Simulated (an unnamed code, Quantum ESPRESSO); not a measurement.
# CsKICl (P4/mmm): third-order response

Which lines does CsKICl (P4/mmm) show in Raman and infrared spectra?

Program: Quantum ESPRESSO 8.0 development, patched. Level of theory: DFT LDA, scalar-relativistic, plane waves, PseudoDojo norm-conserving pseudopotentials. Results are calculated unless marked as measured.

## (1) The starting structure

It takes space group P4/mmm (No. 123, tetragonal). Conventional cell: a = 4.991 Å, b = 4.991 Å, c = 7.509 Å, α = 90.00°, β = 90.00°, γ = 90.00°. Nearest to K lie 4 I at 3.53 Å and 2 Cl at 3.75 Å. Nearest to Cs lie 4 Cl at 3.53 Å and 2 I at 3.75 Å. Nearest to I lie 4 K at 3.53 Å and 2 Cs at 3.75 Å. Nearest to Cl lie 4 Cs at 3.53 Å and 2 K at 3.75 Å. Farther neighbours and most contacts between anions are not listed.

## (2) A first look

A cheap run with smearing and empty bands tells whether the crystal has a gap, which decides between fixed occupations and smearing later on.

probe.in

```
 &control
    calculation='scf',
    prefix='x',
    outdir='./tmp',
    pseudo_dir='./pseudo',
    tprnfor=.true.,
    tstress=.true.,
    verbosity='high',
 /
 &system
    ibrav=0,
    nat=4,
    ntyp=4,
    ecutwfc=64.0,
    occupations='smearing',
    smearing='gaussian',
    degauss=0.01,
 /
 &electrons
    conv_thr=1.0d-07,
    mixing_beta=0.7,
    electron_maxstep=100,
 /
ATOMIC_SPECIES
 K      39.0983  K.upf
 Cs    132.9055  Cs.upf
 I     126.9045  I.upf
 Cl     35.4500  Cl.upf
CELL_PARAMETERS angstrom
     4.991113000    0.000000000    0.000000000
     0.000000000    4.991113000    0.000000000
     0.000000000    0.000000000    7.509419000
ATOMIC_POSITIONS crystal
 K      0.000000000   0.000000000   0.000000000
 Cs     0.500000000   0.500000000   0.500000000
 I      0.500000000   0.500000000   0.000000000
 Cl     0.000000000   0.000000000   0.500000000
K_POINTS automatic
 4 4 4 0 0 0
```

The run is started by

```bash
> OMP_NUM_THREADS=1 mpirun -n 8 pw.x -nk 8 -in probe.in > probe.out
```

The log of the run:

```text
[banners, grids, parts of the stress and lines that vanish by symmetry left out]
Program PWSCF v.8.0dev
     Message from routine setup:
     using ibrav=0 with symmetry is DISCOURAGED, use correct ibrav instead
[...]
kinetic-energy cutoff     =      64.0000  Ry
     charge density cutoff     =     256.0000  Ry
     scf convergence threshold =      1.0E-07
[...]
Exchange-correlation= SLA-PW-NOGX-NOGC
                           (   1   4   0   0   0   0   0)
[...]
16 Sym. Ops., with inversion, found
[...]
(     0          1          0      )
                  (     0          0          1      )
[...]
(  0.0000000  1.0000000  0.0000000 )
                  (  0.0000000  0.0000000  1.0000000 )
[...]
(     0         -1          0      )
                  (     0          0          1      )
[...]
( -1.0000000  0.0000000  0.0000000 )
                  (  0.0000000  0.0000000 -1.0000000 )
[...]
number of k points=    18  Gaussian smearing, width (Ry)=  0.0100
[...]
c_bands:  1 eigenvalues not converged
[...]
End of self-consistent calculation
[...]
the Fermi energy is     2.1624 ev
!    total energy              =    -166.03494345 Ry
[...]
convergence has been achieved in   7 iterations
[...]
atom    1 type  1   force =     0.00000000    0.00000000    0.00000000
     atom    2 type  2   force =     0.00000000    0.00000000    0.00000000
     atom    3 type  3   force =     0.00000000    0.00000000    0.00000000
     atom    4 type  4   force =     0.00000000    0.00000000    0.00000000
[...]
Total force =     0.000000     Total SCF correction =     0.000000
[...]
total   stress  (Ry/bohr**3)                   (kbar)     P=      -17.06
[...]
XML data file, charge density, pseudopotentials, collected wavefunctions

   JOB DONE.
```

The job ended after 12 s (8 MPI ranks of Arm Neoverse V2, shared host; 95 s of CPU time).

Read from the output:

```
volume per atom   : 46.77 Å³
pressure          : -1.706 GPa
gap on the k-mesh : 3.722 eV
```

A gap of 3.7 eV opens on this mesh, so the crystal is taken as an insulator; the start stands at -1.7 GPa.

## (3) Relaxing the cell and atoms

Frequencies change by per cents with a per cent of volume, so the structure is first brought to rest at this level of theory.

relax.in, as its differences from probe.in of step 2:

```diff
@@ -1,3 +1,3 @@
  &control
-    calculation='scf',
+    calculation='vc-relax',
     prefix='x',
@@ -7,3 +7,5 @@
     tstress=.true.,
-    verbosity='high',
+    forc_conv_thr=2.0d-05,
+    etot_conv_thr=1.0d-07,
+    nstep=40,
  /
@@ -14,10 +16,14 @@
     ecutwfc=64.0,
-    occupations='smearing',
-    smearing='gaussian',
-    degauss=0.01,
+    occupations='fixed',
+    nbnd=18,
  /
  &electrons
-    conv_thr=1.0d-07,
+    conv_thr=1.0d-11,
     mixing_beta=0.7,
     electron_maxstep=100,
+ /
+ &ions
+ /
+ &cell
+    press_conv_thr=0.2,
  /
```

The run is started by

```bash
> OMP_NUM_THREADS=1 mpirun -n 8 pw.x -nk 8 -in relax.in > relax.out
```

The log of the run:

```text
[banners, grids, parts of the stress and lines that vanish by symmetry left out]
[banner, memory and clock lines left out]
Program PWSCF v.8.0dev

[...]
kinetic-energy cutoff     =      64.0000  Ry
     charge density cutoff     =     256.0000  Ry
     scf convergence threshold =      1.0E-11
[...]
energy convergence thresh.=      1.0E-07
     force convergence thresh. =      2.0E-05
     press convergence thresh. =      2.0E-01
     Exchange-correlation= SLA-PW-NOGX-NOGC
                           (   1   4   0   0   0   0   0)
[...]
16 Sym. Ops., with inversion, found
[...]
number of k points=    18
[...]
c_bands:  1 eigenvalues not converged
     c_bands: 3 eigenvalues not converged on the other pools
[...]
End of self-consistent calculation
[...]
highest occupied, lowest unoccupied level (ev):     0.6422    4.3640
!    total energy              =    -166.03494347 Ry
[...]
convergence has been achieved in  11 iterations
[...]
atom    1 type  1   force =     0.00000000    0.00000000    0.00000000
     atom    2 type  2   force =     0.00000000    0.00000000    0.00000000
     atom    3 type  3   force =     0.00000000    0.00000000    0.00000000
     atom    4 type  4   force =     0.00000000    0.00000000    0.00000000
     Total force =     0.000000     Total SCF correction =     0.000000
[...]
total   stress  (Ry/bohr**3)                   (kbar)     P=      -17.04
[...]
number of bfgs steps    =   0
[...]
CELL_PARAMETERS (angstrom)
[...]
ATOMIC_POSITIONS (crystal)
K                0.0000000000        0.0000000000        0.0000000000
Cs               0.5000000000        0.5000000000        0.5000000000
I                0.5000000000        0.5000000000        0.0000000000
Cl               0.0000000000        0.0000000000        0.5000000000
[...]
New effective cutoffs (rho, wfc):  257.53   64.39
[...]
End of self-consistent calculation
[...]
highest occupied, lowest unoccupied level (ev):     0.7018    4.4367
!    total energy              =    -166.03619369 Ry
[...]
convergence has been achieved in   7 iterations
[...]
atom    1 type  1   force =     0.00000000    0.00000000    0.00000000
     atom    2 type  2   force =     0.00000000    0.00000000    0.00000000
     atom    3 type  3   force =     0.00000000    0.00000000    0.00000000
     atom    4 type  4   force =     0.00000000    0.00000000    0.00000000
     Total force =     0.000000     Total SCF correction =     0.000000
[...]
total   stress  (Ry/bohr**3)                   (kbar)     P=      -16.36
[...]
number of bfgs steps    =   1
[...]
WARNING: bfgs curvature condition failed, Theta= 0.838
[...]
CELL_PARAMETERS (angstrom)
[...]
ATOMIC_POSITIONS (crystal)
[...]
New effective cutoffs (rho, wfc):  259.89   64.97
[...]
End of self-consistent calculation
[...]
highest occupied, lowest unoccupied level (ev):     0.7933    4.5480
!    total energy              =    -166.03796007 Ry
[...]
convergence has been achieved in   9 iterations
[...]
atom    1 type  1   force =     0.00000000    0.00000000    0.00000000
     atom    2 type  2   force =     0.00000000    0.00000000    0.00000000
     atom    3 type  3   force =     0.00000000    0.00000000    0.00000000
     atom    4 type  4   force =     0.00000000    0.00000000    0.00000000
[...]
Total force =     0.000000     Total SCF correction =     0.000000
[...]
total   stress  (Ry/bohr**3)                   (kbar)     P=       -0.50
[...]
number of bfgs steps    =  10
[...]
highest occupied, lowest unoccupied level (ev):     1.7725    5.6833
!    total energy              =    -166.04641274 Ry
[...]
convergence has been achieved in   8 iterations
[...]
Total force =     0.000000     Total SCF correction =     0.000000
[...]
total   stress  (Ry/bohr**3)                   (kbar)     P=       -0.31
[...]
number of bfgs steps    =  11
[...]
highest occupied, lowest unoccupied level (ev):     1.7909    5.6988
!    total energy              =    -166.04641633 Ry
[...]
convergence has been achieved in   7 iterations
[...]
Total force =     0.000000     Total SCF correction =     0.000000
[...]
total   stress  (Ry/bohr**3)                   (kbar)     P=       -0.09
[...]
number of bfgs steps    =  12
[...]
New effective cutoffs (rho, wfc):  283.68   70.95
[...]
highest occupied, lowest unoccupied level (ev):     1.7936    5.7022
!    total energy              =    -166.04641651 Ry
[...]
convergence has been achieved in   6 iterations
[...]
Total force =     0.000000     Total SCF correction =     0.000000
[...]
total   stress  (Ry/bohr**3)                   (kbar)     P=       -0.03
[...]
number of bfgs steps    =  13
[...]
CELL_PARAMETERS (angstrom)
[...]
ATOMIC_POSITIONS (crystal)
[...]
New effective cutoffs (rho, wfc):  283.67   70.95
[...]
End of self-consistent calculation
[...]
highest occupied, lowest unoccupied level (ev):     1.7947    5.7040
!    total energy              =    -166.04641655 Ry
[...]
convergence has been achieved in   5 iterations
[...]
atom    1 type  1   force =     0.00000000    0.00000000    0.00000000
     atom    2 type  2   force =     0.00000000    0.00000000    0.00000000
     atom    3 type  3   force =     0.00000000    0.00000000    0.00000000
     atom    4 type  4   force =     0.00000000    0.00000000    0.00000000
     Total force =     0.000000     Total SCF correction =     0.000000
[...]
total   stress  (Ry/bohr**3)                   (kbar)     P=        0.00
[...]
bfgs converged in  15 scf cycles and  14 bfgs steps
[...]
End of BFGS Geometry Optimization
     Final enthalpy           =    -166.0464165467 Ry
     File ./tmp/x.bfgs deleted, as requested
[...]
CELL_PARAMETERS (angstrom)
[...]
ATOMIC_POSITIONS (crystal)
[...]
I                0.5000000000        0.5000000000        0.0000000000
Cl               0.0000000000        0.0000000000        0.5000000000
[...]
Final scf calculation at the relaxed structure.
[...]
kinetic-energy cutoff     =      64.0000  Ry
     charge density cutoff     =     256.0000  Ry
     scf convergence threshold =      1.0E-13
[...]
press convergence thresh. =      2.0E-01
     Exchange-correlation= SLA-PW-NOGX-NOGC
                           (   1   4   0   0   0   0   0)
[...]
16 Sym. Ops., with inversion, found
[...]
number of k points=    18
[...]
End of self-consistent calculation
[...]
highest occupied, lowest unoccupied level (ev):     1.7948    5.7040
!    total energy              =    -166.04618467 Ry
[...]
convergence has been achieved in  11 iterations
[...]
atom    1 type  1   force =     0.00000000    0.00000000    0.00000000
     atom    2 type  2   force =     0.00000000    0.00000000    0.00000000
     atom    3 type  3   force =     0.00000000    0.00000000    0.00000000
     atom    4 type  4   force =     0.00000000    0.00000000    0.00000000
     Total force =     0.000000     Total SCF correction =     0.000000
[...]
total   stress  (Ry/bohr**3)                   (kbar)     P=       -0.40
[...]
XML data file, charge density, pseudopotentials, collected wavefunctions
```

Run time: 2.6 min. Hardware: 8 MPI ranks; 21 min of CPU time.

The steps of the relaxation:

| step | energy less that of the first step (eV) | largest force (eV/Å) | pressure (GPa) | volume (Å³) |
| --- | --- | --- | --- | --- |
| 1 | 0.0000 | 0.0000 | -1.70 | 187.07 |
| 2 | -0.0170 | 0.0000 | -1.64 | 185.45 |
| 3 | -0.0410 | 0.0000 | -1.53 | 183.03 |
| 4 | -0.0735 | 0.0000 | -1.34 | 179.43 |
| 5 | -0.1131 | 0.0000 | -1.02 | 174.09 |
| 6 | -0.1490 | 0.0000 | -0.42 | 166.25 |
| 7 | -0.1546 | 0.0000 | 0.06 | 161.31 |
| 8 | -0.1549 | 0.0000 | -0.01 | 161.95 |
| 9 | -0.1551 | 0.0000 | -0.03 | 162.16 |
| 10 | -0.1554 | 0.0000 | -0.05 | 162.25 |
| 11 | -0.1558 | 0.0000 | -0.05 | 162.18 |
| 12 | -0.1560 | 0.0000 | -0.03 | 161.92 |
| 13 | -0.1561 | 0.0000 | -0.01 | 161.67 |
| 14 | -0.1561 | 0.0000 | 0.00 | 161.61 |
| 15 | -0.1561 | 0.0000 | 0.00 | 161.58 |
| 16 | -0.1529 | 0.0000 | -0.04 | 161.58 |

| conventional cell, symmetrised | before | after | change |
| --- | --- | --- | --- |
| a (Å) | 4.991 | 4.760 | -4.6 % |
| b (Å) | 4.991 | 4.760 | -4.6 % |
| c (Å) | 7.509 | 7.131 | -5.0 % |
| volume (Å³/atom) | 46.77 | 40.40 | -13.6 % |

The last row of the table of steps is pw.x's closing run on a basis chosen anew for the final cell, so its energy can jump.

Numbers from this step:

| Property | Result |
| --- | --- |
| volume per atom | 40.40 Å³ |
| pressure | -0.04 GPa |
| gap on the k-mesh | 3.909 eV |

The volume changes by -13.6 % from the cell with which this run began.

## (4) Ground state

The response is built on this ground state, so it is converged far tighter than an energy would need. With a gap, occupations are fixed, which also allows the response to an electric field.

scf.in

```
 &control
    calculation='scf',
    prefix='x',
    outdir='./tmp',
    pseudo_dir='./pseudo',
    tprnfor=.true.,
    tstress=.true.,
 /
 &system
    ibrav=0,
    nat=4,
    ntyp=4,
    ecutwfc=64.0,
    occupations='fixed',
    nbnd=18,
 /
 &electrons
    conv_thr=1.0d-12,
    mixing_beta=0.7,
    electron_maxstep=100,
 /
ATOMIC_SPECIES
 K      39.0983  K.upf
 Cs    132.9055  Cs.upf
 I     126.9045  I.upf
 Cl     35.4500  Cl.upf
CELL_PARAMETERS angstrom
     4.760068209    0.000000000    0.000000000
     0.000000000    4.760068209    0.000000000
     0.000000000    0.000000000    7.131381006
ATOMIC_POSITIONS crystal
 K      0.000000000   0.000000000   0.000000000
 Cs     0.500000000   0.500000000   0.500000000
 I      0.500000000   0.500000000   0.000000000
 Cl     0.000000000   0.000000000   0.500000000
K_POINTS automatic
 4 4 4 0 0 0
```

The run is started by

```bash
> OMP_NUM_THREADS=1 mpirun -n 8 pw.x -nk 8 -in scf.in > scf.out
```

The log of the run:

```text
[banners, grids, parts of the stress and lines that vanish by symmetry left out]
[banner, memory and clock lines left out]
Program PWSCF v.8.0dev

[...]
kinetic-energy cutoff     =      64.0000  Ry
     charge density cutoff     =     256.0000  Ry
     scf convergence threshold =      1.0E-12
[...]
Exchange-correlation= SLA-PW-NOGX-NOGC
                           (   1   4   0   0   0   0   0)
[...]
16 Sym. Ops., with inversion, found
[...]
number of k points=    18
[...]
c_bands: 2 eigenvalues not converged on the other pools
[...]
End of self-consistent calculation
[...]
highest occupied, lowest unoccupied level (ev):     1.7948    5.7040
!    total energy              =    -166.04618467 Ry
[...]
convergence has been achieved in  11 iterations
[...]
atom    1 type  1   force =     0.00000000    0.00000000    0.00000000
     atom    2 type  2   force =     0.00000000    0.00000000    0.00000000
     atom    3 type  3   force =     0.00000000    0.00000000    0.00000000
     atom    4 type  4   force =     0.00000000    0.00000000    0.00000000
     Total force =     0.000000     Total SCF correction =     0.000000
[...]
total   stress  (Ry/bohr**3)                   (kbar)     P=       -0.40
[...]
XML data file, charge density, pseudopotentials, collected wavefunctions
```

Elapsed: 12 s, on 8 MPI ranks.

The cell stands at -0.04 GPa, close enough for phonons.

(Part 1 of 3 ends here.)

[Host names and launcher messages were left out of these logs when they were recorded.]

[Logs are printed without paths, hosts, clocks, repeated set-up lines and the standing remarks that a program may print on its own settings, such as how far it seeks lower states.]

[Hosts, paths, dates, database ids (printed as entryN), source tags and the programs' standing remarks are cut or masked in the printed files.]
